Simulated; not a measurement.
# What other settings do to the phonons of ScB3 (built on the sites of a database entry of ScGa3)

Wanted: the effect of changed and faulty phonon settings on ScB3 (built on the sites of a database entry of ScGa3).

Main program and level: unnamed code; DFT LDA, scalar-relativistic, plane waves, norm-conserving pseudopotentials.

The structure was built from a prototype and need not be the compound's stable phase.

## Step 1: The starting structure

The structure is cubic, space group Pm-3m (No. 221). Conventional cell: a = 3.264 Å, b = 3.264 Å, c = 3.264 Å, α = 90.00°, β = 90.00°, γ = 90.00°. Nearest to Sc lie 12 B at 2.31 Å. Nearest to B lie 4 Sc at 2.31 Å and 8 B at 2.31 Å. Farther neighbours are not listed.

## Step 2: Modes at Γ

The cell comes from relaxations at this level that are not shown. The zone centre comes first: it holds the modes that light can see, as far as symmetry allows. No field response is asked, since the mesh shows no gap.

input.yaml

```yaml
crystal:
  lattice:
    - [3.264037933, 0.0, 0.0]
    - [0.0, 3.264037933, 0.0]
    - [0.0, 0.0, 3.264037933]
  atoms:
    - { symbol: Sc, position: [0.0, 0.0, 0.0] }
    - { symbol: B, position: [0.0, 0.5, 0.5] }
    - { symbol: B, position: [0.5, 0.0, 0.5] }
    - { symbol: B, position: [0.5, 0.5, 0.0] }
kpoints:
  mp_grid: { grid: [12, 12, 12] }
hamiltonian:
  xc: lda
  pseudopotentials: { kind: nc }
scf:
  occupations: { method: methfessel_paxton, width: 0.15 }
output:
  eigenvalues: true
phonons:
  method: dfpt
```

The run is started by

```sh
$ dft run input.yaml --threads 4 --pin off --max-ram 7168MiB --backend cpu --events-out ev --progress --plain --runs-dir out
```

Log:

```text
zone centre: on kpoints.mp_grid the ground state, and the responses unless they are solved on pairs of k-points, stand on 343 of the mesh's 1728 k-points, reduced under 8 symmetry operations, with k and −k counted as one. Each operation leaves every solved displacement unchanged or reverses it
Engine: dft, aarch64-unknown-linux-gnu
Pseudopotentials: kind: nc
Pseudopotential: Sc, nc, valence charge 11, recommended cutoff 1061.244064 eV (normal), Sc.nc.paw (PseudoDojo's, or run here from an input of PseudoDojo's: the run reads no file of this project's for it)
Pseudopotential: B, nc, valence charge 3, recommended cutoff 1034.032677 eV (normal), B.nc.paw (PseudoDojo's, or run here from an input of PseudoDojo's: the run reads no file of this project's for it)
Functional definition: SPW92
  exchange = slater_x
  correlation = pw_c
Crystal: 4 atoms, lattice volume = 34.775 Å³
Basis set: ecut = 1061.244064 eV, 2777 PW (Γ), exchange–correlation on 72×72×72 points (8 copies of the dense FFT grid, shifted against one another)
Bands: 14, of which v1, the nominal top of the filled ones, is band 10 counted from 1 (9 counted from 0)
Symmetry: 48 space group operations
k-points: 343 of 1728 (irreducible under 8 space group operations)
Non-local potential: Sc, projectors of the file, l = 0: 2, l = 1: 2, l = 2: 2
Non-local potential: B, projectors of the file, l = 0: 2, l = 1: 2
Initial density: superposition of atomic densities (chi_scale 0.1, normalization cell, long waves kept (reshape's long-wave potential 0.00 eV rms))
Initial wavefunctions: pseudopotential atomic-orbital guess
Functional: x = slater, c = lda
SCF iter   1: F=—  HF=-1556.074016 eV  |F-HF|=—  |Δ(HF+E_count)|=         —  Δρ=4.73e-2  dr2=1.25e0  ethr=3.10e-3  ⟨swp⟩=5.3  Hψ=23602  notcnv=0
preconditioner: auto → none  [metal: Δε(μ)=0.076 eV  Ē_g=8.037 eV  σ=0.150 eV  W_gap=0.41  n_scr=6 (ndim 8)  ℏωp=21.8 eV  f_vac=0.000  D(μ)=0.51/eV (n_scr^D=0)  sad-step TF]
SCF iter   2: F=—  HF=-1555.806420 eV  |F-HF|=—  |Δ(HF+E_count)|=   2.68e-1  S|Δr|=    0.00e0  Δρ=2.43e-2  dr2=3.16e-1  ethr=3.10e-3  ⟨swp⟩=2.0  Hψ=8663  notcnv=0  defer=27
SCF iter   3: F=—  HF=-1555.706329 eV  |F-HF|=—  |Δ(HF+E_count)|=   1.00e-1  S|Δr|=    0.00e0  Δρ=1.00e-2  dr2=4.18e-2  ethr=1.58e-3  ⟨swp⟩=2.0  Hψ=8219  notcnv=0  defer=27
SCF iter   4: F=—  HF=-1555.693867 eV  |F-HF|=—  |Δ(HF+E_count)|=   1.25e-2  S|Δr|=    0.00e0  Δρ=1.18e-3  dr2=1.73e-4  ethr=2.09e-4  ⟨swp⟩=2.1  Hψ=8637  notcnv=0  defer=18
SCF iter   5: F=—  HF=-1555.693916 eV  |F-HF|=—  |Δ(HF+E_count)|=   4.91e-5  S|Δr|=    0.00e0  Δρ=2.71e-4  dr2=3.38e-5  ethr=8.64e-7  ⟨swp⟩=2.3  Hψ=7530  notcnv=0  defer=18
SCF iter   6: F=—  HF=-1555.693907 eV  |F-HF|=—  |Δ(HF+E_count)|=   9.74e-6  S|Δr|=    0.00e0  Δρ=5.00e-5  dr2=1.03e-6  ethr=1.69e-7  ⟨swp⟩=2.2  Hψ=6501  notcnv=0  defer=18
SCF iter   7: F=—  HF=-1555.693906 eV  |F-HF|=—  |Δ(HF+E_count)|=   7.18e-7  S|Δr|=    0.00e0  Δρ=3.47e-6  dr2=3.44e-9  ethr=5.15e-9  ⟨swp⟩=2.5  Hψ=7687  notcnv=0  defer=18
SCF iter   8: F=—  HF=-1555.693906 eV  |F-HF|=—  |Δ(HF+E_count)|=   2.33e-9  S|Δr|=    0.00e0  Δρ=4.90e-7  dr2=3.00e-11  ethr=1.72e-11  ⟨swp⟩=2.3  Hψ=8600  notcnv=0  defer=18
SCF iter   9: F=-1555.693906 eV  HF=-1555.693906 eV  |F-HF|=2.27e-13  |Δ(HF+E_count)|=  3.41e-12  S|Δr|=    0.00e0  Δρ=1.64e-8  dr2=1.61e-14  ethr=1.00e-12  ⟨swp⟩=7.7  Hψ=25585  notcnv=0
SCF 1 converged in 9 iterations: F = -1555.693906 eV  dr2 = 1.61e-14
DFPT response loops at Γ: preconditioner auto → Kerker (q_TF=auto, 2.488 Å⁻¹) (partly filled bands, converged f_vac=0.000); β = 1.00, the filter's whole step (`scf.mixing.beta` (0.50) is not read by the response loops under this deck's `scf.mixing.preconditioner`; to damp them name `kerker` or `kerker_dos`, under which they read `scf.mixing.beta`, and type it under 1.00, their step now; both keys bind the ground state too); Broyden in place of MSR1
SCF converged after 9 iterations
Stability not checked: this state was not tested for a lower state beside it, because cold or Methfessel-Paxton smearing, or corrected tetrahedra, fill the levels in a way that the test cannot read (fill_not_monotonic; see scf.lower_state_search)
Free energy (F): -1555.693906 eV
Harris-Foulkes:  -1555.693906 eV  (|F-HF|=2.27e-13)
Internal energy: -1555.694673 eV  (E = F + TS)
E sigma→0 (E₀):  -1555.694098 eV
Entropy (-TS):   0.000767 eV (0.192 meV/atom)
Fermi energy:    12.899763 eV
--- Per-component energies (eV) ---
  E_band       = -49.882578
  E_kinetic    = 650.535347
  E_local      = -979.281434  (includes V_loc(G=0)·N_el)
  E_nonlocal   = 63.841437
  E_hartree    = 279.561180
  E_xc         = -320.288891
  E_vxc        = -344.100286  (∫ρ·V_xc dr)
  E_ewald      = -1250.062312
  E_smearing   = 0.000767  (= −TS)
  E_closure    = -0.000000  (closes the sum)
  Σ components = -1555.693906   (vs F -1555.693906, Δ=0.00e0)
--- Band table (eV; the first three rows and the last of 343) ---
  k-point 0: bands = [... 6 lower, 9.6634, 10.1537, 10.1537, 10.1537, 16.6930, 16.6930, 16.6930, 17.0530]
  k-point 1: bands = [... 6 lower, 9.7074, 10.1409, 10.1409, 10.9678, 15.8945, 15.8945, 16.7149, 16.7528]
  k-point 2: bands = [... 6 lower, 9.8350, 10.0969, 10.0969, 11.9798, 15.1773, 15.1773, 16.0763, 16.7754]
  k-point 342: bands = [... 6 lower, 6.6550, 6.6550, 9.5931, 9.5931, 9.5931, 18.4201, 18.4201, 20.9859]
--- Phonons (Γ-DFPT): 3 representative perturbations + reference, on 343 of 1728 k-points (Σ response iterations 10) ---
  k mesh reduced under 8 symmetry operations, with k and −k counted as one. Each operation leaves every solved displacement unchanged or reverses it
  ASR residual: 3.519e-5 → 0.000e0 eV/Å²; symmetrization residual: 1.529e-6 eV/Å²
  ASR residual per site (eV/Å²): 3.52e-5 6.87e-6 6.87e-6 6.87e-6
  Γ frequencies (cm⁻¹): -404.16 -404.16 -404.16 0.00 0.00 0.00 399.43 399.43 399.43 643.97 643.97 643.97
  non-analytic LO–TO correction: not included (Born effective charges unavailable; polar crystals: no LO–TO splitting at Γ)
```

It took 51 s on 4 threads of Arm Neoverse V1, shared host; peak memory 1.8 GiB; 3.3 min of CPU time.

Numbers from this step:

| Quantity | Value |
| --- | --- |
| volume per atom | 8.694 Å³ |
| gap on the k-mesh | 0 eV |
| sum-rule residual before enforcement | 3.52e-5 eV/Å² |
| point group | m-3m |
| highest optical mode at the zone centre (no LO-TO term) | 644.0 cm⁻¹ |
| lowest optical zone-centre mode | -404.2 cm⁻¹ |

Patterns of degenerate modes are one choice out of their space. The modes at Γ (shares of kinetic energy by element, %) (negative means imaginary):

```tsv
mode	frequency (cm⁻¹)	symmetry	Sc %	B %
1	-404.2	T1u	3	97
2	-404.2	T1u	3	97
3	-404.2	T1u	3	97
4	0.0	acoustic	58	42
5	0.0	acoustic	58	42
6	0.0	acoustic	58	42
7	399.4	T2u	0	100
8	399.4	T2u	0	100
9	399.4	T2u	0	100
10	644.0	T1u	39	61
11	644.0	T1u	39	61
12	644.0	T1u	39	61
```

Displacements in mode 1 (-404.2 cm⁻¹), the largest set to 1:
```
Sc1  0.00  0.00 -0.10
B2   0.00  0.00 -0.30
B3   0.00  0.01 -0.30
B4   0.00  0.00  1.00
```

Displacements in mode 10 (644.0 cm⁻¹), the largest set to 1:
```
Sc1  0.57  0.00  0.00
B2  -0.36  0.00  0.00
B3  -1.00  0.00  0.00
B4  -1.00  0.00  0.00
```

Before it was imposed, the acoustic sum rule was missed by 3.5e-5 eV/Å². Small misses are needed for a sound result but don't prove that mesh and cutoff are converged. The lowest optical mode is imaginary, 404.2i cm⁻¹, so the energy falls along it.

## Step 3: Response at finite wavevector

Stability and thermal properties need the whole zone. Linear response on a 4×4×4 q mesh gives force constants as far as a supercell of that size would.

Changes to input.yaml since step 2:

```diff
@@ -21 +21,8 @@
   method: dfpt
+  qmesh: [4, 4, 4]
+  temperatures: { t_max: 1000, t_step: 50 }
+  qpath:
+    path:
+      - [[0.0, 0.0, 0.0], [0.0, 0.5, 0.0], [0.5, 0.5, 0.0], [0.0, 0.0, 0.0], [0.5, 0.5, 0.5], [0.0, 0.5, 0.0]]
+      - [[0.5, 0.5, 0.5], [0.5, 0.5, 0.0]]
+    npoints: 10
```

Log:

```text
[...]
Crystal: 4 atoms, lattice volume = 34.775 Å³
Basis set: ecut = 1061.244064 eV, 2777 PW (Γ), exchange–correlation on 72×72×72 points (8 copies of the dense FFT grid, shifted against one another)
Bands: 14, of which v1, the nominal top of the filled ones, is band 10 counted from 1 (9 counted from 0)
Symmetry: 48 space group operations
k-points: 84 of 1728
[...]
SCF iter   1: F=—  HF=-1556.074095 eV  |F-HF|=—  |Δ(HF+E_count)|=         —  Δρ=4.73e-2  dr2=1.25e0  ethr=3.10e-3  ⟨swp⟩=5.2  Hψ=5771  notcnv=0
[...]
SCF iter   9: F=-1555.693906 eV  HF=-1555.693906 eV  |F-HF|=2.27e-13  |Δ(HF+E_count)|=  9.32e-12  S|Δr|=    0.00e0  Δρ=2.63e-8  dr2=4.72e-14  ethr=1.00e-12  ⟨swp⟩=7.7  Hψ=6318  notcnv=0
SCF 1 converged in 9 iterations: F = -1555.693906 eV  dr2 = 4.72e-14
[...]
iter 1 solved again at ethr=5.21e-8 eV; its pass at ethr=3.10e-3 eV (dr2=1.04e-5 eV) is discarded
SCF iter   1: F=—  HF=-1555.693905 eV  |F-HF|=—  |Δ(HF+E_count)|=         —  Δρ=3.63e-7  dr2=2.15e-11  ethr=5.21e-8  ⟨swp⟩=4.1  Hψ=10123  notcnv=0
eigensolver tolerance schedule: the retry pair's looser diagonalisation over-reported the residual by 485060.67 of it (diagonalisation noise at an unbounded share of the residual, at the tolerance the schedule requests for it); recorded, not acted on — ethr = c·dr2/N_el stays at c = 1.0e-1
[...]
SCF iter   2: F=—  HF=-1555.693906 eV  |F-HF|=—  |Δ(HF+E_count)|=   8.93e-7  S|Δr|=    0.00e0  Δρ=2.16e-7  dr2=1.78e-11  ethr=1.00e-12  ⟨swp⟩=3.9  Hψ=3222  notcnv=0
SCF iter   3: F=-1555.693906 eV  HF=-1555.693906 eV  |F-HF|=1.36e-12  |Δ(HF+E_count)|=  4.55e-12  S|Δr|=    0.00e0  Δρ=1.24e-7  dr2=3.11e-12  ethr=1.00e-12  ⟨swp⟩=3.0  Hψ=4258  notcnv=0
SCF 2 converged in 3 iterations: F = -1555.693906 eV  dr2 = 3.11e-12
phonons: the bands overlap, so this run is a metal and interpolates without the dipole-dipole term. If the crystal is really an insulator or semiconductor, its LO-TO splitting is missing
NSCF: frozen V_eff on 84 k-points
[...]
DFPT response loops at q = (0, 0, 0) (fractional): preconditioner auto → Kerker (q_TF=auto, 2.488 Å⁻¹) (partly filled bands, converged f_vac=0.000); β = 1.00, the filter's whole step (`scf.mixing.beta` (0.50) is not read by the response loops under this deck's `scf.mixing.preconditioner`; to damp them name `kerker` or `kerker_dos`, under which they read `scf.mixing.beta`, and type it under 1.00, their step now; both keys bind the ground state too); Broyden in place of MSR1
[...]
phonons.qmesh, q = [0.2500, 0.2500, 0.2500]: its response loops start from zero, take more passes and end by a threshold: the memory limit or budget leaves too little room for the subspace of the ground state's own states beside the solves, or none could be made (phonons.method)
[...]
SCF converged after 9 iterations
[...]
Free energy (F): -1555.693906 eV
[...]
Internal energy: -1555.694673 eV  (E = F + TS)
E sigma→0 (E₀):  -1555.694098 eV
Entropy (-TS):   0.000767 eV (0.192 meV/atom)
Fermi energy:    12.899763 eV
[...]
--- Band table (eV; the first three rows and the last of 84) ---
  k-point 0: bands = [... 6 lower, 9.6634, 10.1537, 10.1537, 10.1537, 16.6930, 16.6930, 16.6930, 17.0530]
  k-point 1: bands = [... 6 lower, 9.7074, 10.1409, 10.1409, 10.9678, 15.8945, 15.8945, 16.7149, 16.7528]
  k-point 2: bands = [... 6 lower, 9.8350, 10.0969, 10.0969, 11.9798, 15.1773, 15.1773, 16.0763, 16.7754]
  k-point 83: bands = [... 6 lower, 6.6550, 6.6550, 9.5931, 9.5931, 9.5931, 18.4201, 18.4201, 20.9859]
--- Phonons (Γ-DFPT): 3 representative perturbations + reference (Σ response iterations 9) ---
  ASR residual: 4.668e-5 → 0.000e0 eV/Å²; symmetrization residual: 5.297e-7 eV/Å²
  ASR residual per site (eV/Å²): 4.67e-5 1.81e-6 1.81e-6 1.81e-6
[...]
--- Phonons (arbitrary-q DFPT): 10 irreducible q on the 4×4×4 mesh ---
  q = [0.0000, 0.0000, 0.0000] (star 1, of the zone-centre solve; hermiticity 4.13e-8, symmetrization 2.03e-15): -404.16 -404.16 -404.16 -0.00 0.00 0.00 399.43 399.43 399.43 643.97 643.97 643.97
  q = [0.0000, 0.0000, 0.2500] (star 6, 7 solved perturbations in 3612 linear systems a pass and spin channel, the states on 588 of 1728 k-point pairs; hermiticity 3.74e-8, symmetrization 4.59e-14, the responses' own estimated error 3.0e-5 eV/Å²): -361.74 -361.74 -328.15 142.05 142.05 272.34 416.85 416.85 482.46 617.59 617.59 621.92
[...]
q = [0.0000, 0.2500, -0.5000] (star 12, 12 solved perturbations on 588 of 1728 k-point pairs; hermiticity 1.53e-8, symmetrization 1.11e-8, the responses' own estimated error 2.8e-5 eV/Å²): -326.53 -312.26 -101.27 286.54 296.25 354.61 428.17 463.53 545.76 561.47 565.21 612.61
[...]
sum rule: each row above includes the acoustic sum rule's correction from the zone centre's row sums; it moved no ω² by more than (0.53 cm⁻¹)²
  mesh force constants: q→R imaginary residual 1.30e-18; ASR residual 4.668e-5 → 0.000e0 eV/Å²; symmetrization residual 7.105e-15 eV/Å²
  interpolated dispersion: 62 rows × 12 modes
  density of states and harmonic sums: on the 20×20×20 q-mesh, interpolated from the force constants of a 4×4×4 supercell (no non-analytic term)
  largest difference from the sums on the solved wave vectors: F 1.04e-2 eV, S 1.48e-5 and C_V 4.50e-6 eV/K
  zero-point energy: 0.249211 eV/cell   skipped modes (ω ≤ 0): 841, of them read as no rigid motion or as one in doubt: 838 (2.949e0 modes/cell left out, lowest -529.29 cm⁻¹)   left out of the sums: 2.46e-1 of the cell's modes: C_V's classical limit lies that fraction below 3 k_B per atom; for a crystal, a wire or a layer, F and S can be off by more, and a phonons.interpolated_qmesh denser along its periods is the remedy for the sampling
```

Wall time 21 min (4 threads); peak memory 4.5 GiB.

Numbers from this step:

```
sum-rule residual before enforcement                    : 4.67e-5 eV/Å²
lowest frequency on the path                            : -529.3 cm⁻¹
highest frequency on the path or at a solved wavevector : 644.7 cm⁻¹
lowest mode on the q mesh (acoustic modes at Γ apart)   : -529.3 cm⁻¹
```

Frequencies (cm⁻¹) solved at each irreducible wavevector; negative means imaginary. Frequencies by wavevector, by row:

```tsv
q in reciprocal lattice units	star	mode 1	mode 2	mode 3	mode 4	mode 10	mode 11	mode 12
0 0 0	1	-404.2	-404.2	-404.2	0	644	644	644
0 0 0.25	6	-361.7	-361.7	-328.1	142.1	617.6	617.6	621.9
0 0 -0.5	3	-266.4	-266.4	-154.6	212.4	543.1	577	577
0 0.25 0.25	12	-361.2	-339.1	-252.7	216.9	535.9	592.1	633.4
0 0.25 -0.5	12	-326.5	-312.3	-101.3	286.5	561.5	565.2	612.6
0 -0.5 -0.5	3	-436.1	-270.8	122.9	320.6	591.9	619.7	619.7
0.25 0.25 0.25	8	-412.4	-258.8	-258.8	210.3	569.7	622.8	622.8
0.25 0.25 -0.5	12	-426	-253.3	-230.8	188.2	574.9	605.4	608.3
0.25 -0.5 -0.5	6	-477.8	-284.8	-166.1	176.4	615.7	621.7	621.7
-0.5 -0.5 -0.5	1	-529.3	-290.5	-290.5	52.5	634.3	634.3	634.3
```

Symmetry leaves 10 wavevectors to solve. The lowest mode among them, the acoustic zeros apart, lies at q = (-0.5, -0.5, -0.5) and is imaginary, 529.3i cm⁻¹, so the energy falls along it.

## Step 4: Test: Anderson mixing at beta 1.5

The change under test: Anderson mixing at beta 1.5. Strong mixing can keep the SCF from settling. Against the base run the input also has no q mesh and a cap on SCF iterations.

input.yaml, the sections that differ from step 3:

```yaml
scf:
  occupations: { method: methfessel_paxton, width: 0.15 }
  max_iter: 100
  mixing: { algorithm: anderson, beta: 1.5, ndim: 1, preconditioner: none }
phonons:
  method: dfpt
# crystal, kpoints, hamiltonian, output: as in step 3
```

Log:

```text
Error: invalid value for `scf.mixing.beta`: must be finite and in (0, 1]; got 1.5
```

Run time: 0.02 s. Hardware: 4 threads; peak memory 0.032 GiB.

The program refused the input before any cycle.

The program's message: “Error: invalid value for `scf.mixing.beta`: must be finite and in (0, 1]; got 1.5”

The fault put into the input: mixing far too strong.

## Step 5: Test: response accuracy high

The change under test: response accuracy high. The key sets when the response loops end. Against the base run the input also has a 2×2×2 q mesh.

input.yaml, the sections that differ from step 4:

```yaml
scf:
  occupations: { method: methfessel_paxton, width: 0.15 }
phonons:
  method: dfpt
  qmesh: [2, 2, 2]
  temperatures: { t_max: 1000, t_step: 50 }
  qpath:
    path:
      - [[0.0, 0.0, 0.0], [0.0, 0.5, 0.0], [0.5, 0.5, 0.0], [0.0, 0.0, 0.0], [0.5, 0.5, 0.5], [0.0, 0.5, 0.0]]
      - [[0.5, 0.5, 0.5], [0.5, 0.5, 0.0]]
    npoints: 10
  response_accuracy: high
# crystal, kpoints, hamiltonian, output: as in step 4
```

Log:

```text
[...]
Crystal: 4 atoms, lattice volume = 34.775 Å³
Basis set: ecut = 1061.244064 eV, 2777 PW (Γ), exchange–correlation on 72×72×72 points (8 copies of the dense FFT grid, shifted against one another)
Bands: 14, of which v1, the nominal top of the filled ones, is band 10 counted from 1 (9 counted from 0)
Symmetry: 48 space group operations
k-points: 84 of 1728
[...]
SCF iter   1: F=—  HF=-1556.074095 eV  |F-HF|=—  |Δ(HF+E_count)|=         —  Δρ=4.73e-2  dr2=1.25e0  ethr=3.10e-3  ⟨swp⟩=5.2  Hψ=5771  notcnv=0
[...]
SCF iter   9: F=-1555.693906 eV  HF=-1555.693906 eV  |F-HF|=2.27e-13  |Δ(HF+E_count)|=  9.32e-12  S|Δr|=    0.00e0  Δρ=2.63e-8  dr2=4.72e-14  ethr=1.00e-12  ⟨swp⟩=7.7  Hψ=6318  notcnv=0
SCF 1 converged in 9 iterations: F = -1555.693906 eV  dr2 = 4.72e-14
[...]
SCF iter   3: F=-1555.693906 eV  HF=-1555.693906 eV  |F-HF|=1.36e-12  |Δ(HF+E_count)|=  4.55e-12  S|Δr|=    0.00e0  Δρ=1.24e-7  dr2=3.11e-12  ethr=1.00e-12  ⟨swp⟩=3.0  Hψ=4258  notcnv=0
SCF 2 converged in 3 iterations: F = -1555.693906 eV  dr2 = 3.11e-12
[...]
SCF converged after 9 iterations
[...]
Free energy (F): -1555.693906 eV
[...]
Internal energy: -1555.694673 eV  (E = F + TS)
E sigma→0 (E₀):  -1555.694098 eV
Entropy (-TS):   0.000767 eV (0.192 meV/atom)
Fermi energy:    12.899763 eV
[...]
--- Band table (eV; the first three rows and the last of 84) ---
  k-point 0: bands = [... 6 lower, 9.6634, 10.1537, 10.1537, 10.1537, 16.6930, 16.6930, 16.6930, 17.0530]
  k-point 1: bands = [... 6 lower, 9.7074, 10.1409, 10.1409, 10.9678, 15.8945, 15.8945, 16.7149, 16.7528]
  k-point 2: bands = [... 6 lower, 9.8350, 10.0969, 10.0969, 11.9798, 15.1773, 15.1773, 16.0763, 16.7754]
  k-point 83: bands = [... 6 lower, 6.6550, 6.6550, 9.5931, 9.5931, 9.5931, 18.4201, 18.4201, 20.9859]
[...]
ASR residual: 4.603e-5 → 0.000e0 eV/Å²; symmetrization residual: 3.189e-9 eV/Å²
  ASR residual per site (eV/Å²): 4.60e-5 1.89e-6 1.89e-6 1.89e-6
[...]
--- Phonons (arbitrary-q DFPT): 4 irreducible q on the 2×2×2 mesh ---
[...]
interpolated dispersion: 62 rows × 12 modes
[...]
```

Elapsed: 3.6 min, on 4 threads; peak memory 1.5 GiB.

Numbers from this step:

```
sum-rule residual before enforcement                    : 4.60e-5 eV/Å²
highest frequency on the path or at a solved wavevector : 644 cm⁻¹
```

Frequencies (cm⁻¹) solved at each irreducible wavevector; negative means imaginary. Frequencies by wavevector, by row:

```tsv
q in reciprocal lattice units	star	mode 1	mode 2	mode 3	mode 4	mode 10	mode 11	mode 12
0 0 0	1	-404.2	-404.2	-404.2	0	644	644	644
0 0 -0.5	3	-266.4	-266.4	-154.6	212.4	543.1	577	577
0 -0.5 -0.5	3	-436.1	-270.8	122.9	320.6	591.9	619.7	619.7
-0.5 -0.5 -0.5	1	-529.3	-290.5	-290.5	52.5	634.3	634.3	634.3
```

(Part 1 of 2 ends here.)

[Logs are printed without paths, hosts, clocks, repeated set-up lines and the standing remarks that a program may print on its own settings, such as how far it seeks lower states.]

[Hosts, paths, dates, database ids (printed as entryN), source tags and the programs' standing remarks are cut or masked in the printed files.]
